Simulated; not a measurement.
Records of electronic-structure calculations.

**Localised basis functions on random alloy of the diamond Si-Ge line, x = 0.375 (64 atoms)**

The cell holds 64 atoms: 24 Ge and 40 Si. Its edges and angles: a = 11.156 Å, b = 11.156 Å, c = 11.156 Å, α = 90.0°, β = 90.0°, γ = 90.0°. It derives from Si (diamond Si-Ge) and Ge, repeated 2×2×2. diamond Si-Ge: 64 atoms, 24 of 64 Si sites given to Ge at random, cell and internal coordinates interpolated linearly between the end members (Vegard's rule); not relaxed, displaced by a Gaussian of 0.02 A. Lattice constants are starting values near those of PBE.

| Item | Value |
| --- | --- |
| method | Kohn-Sham DFT, PBE, PAW (set soft_2), plane waves (and 3 further levels or steps) |
| program | unnamed code |
| settings of one run | cutoff 420 eV, 1×1×1 k-mesh, Fermi-Dirac occupations, smearing width 0.025 eV, threads 4, repeats 1×1×1, PAW set soft 2 |
| cost | 12 runs, 20 min in all on 4 threads of Arm Neoverse V1, shared host (the runs of this entry) |
| notes | One k-point samples the zone, so gaps and level spacings can miss the band edges. The geometry was built by rule, was displaced at random and isn’t relaxed at this level: its force components are 0.40 eV/Å r.m.s. The host structure and its lattice constant were typed by rule, without a check against the phase diagram. Only the Γ point is sampled, in a cell whose shortest periodic width is 11 Å. |
| free energy per atom | -2007.8538 eV/atom |
| density | 3.428 g/cm³ |
| pressure | 0.09391 GPa |
| r.m.s. force component | 0.4016 eV/Å |
| spacing of highest filled and lowest empty level | 0.5625 eV |
| wall time of the 12 DFT runs | 20 min |

Against plane waves at 750 eV, the forces differ by 0.099 meV/Å (0.025 %) with support functions medium, and by 0.018 meV/Å in the closest run (support functions high). At 64 atoms the fastest of the runs at a preset level, support functions low, takes 3.8 times the time of plane waves, in 11 SCF cycles against 8.

[Hosts, paths, dates, database ids (printed as entryN), source tags and the programs' standing remarks are cut or masked in the printed files.]
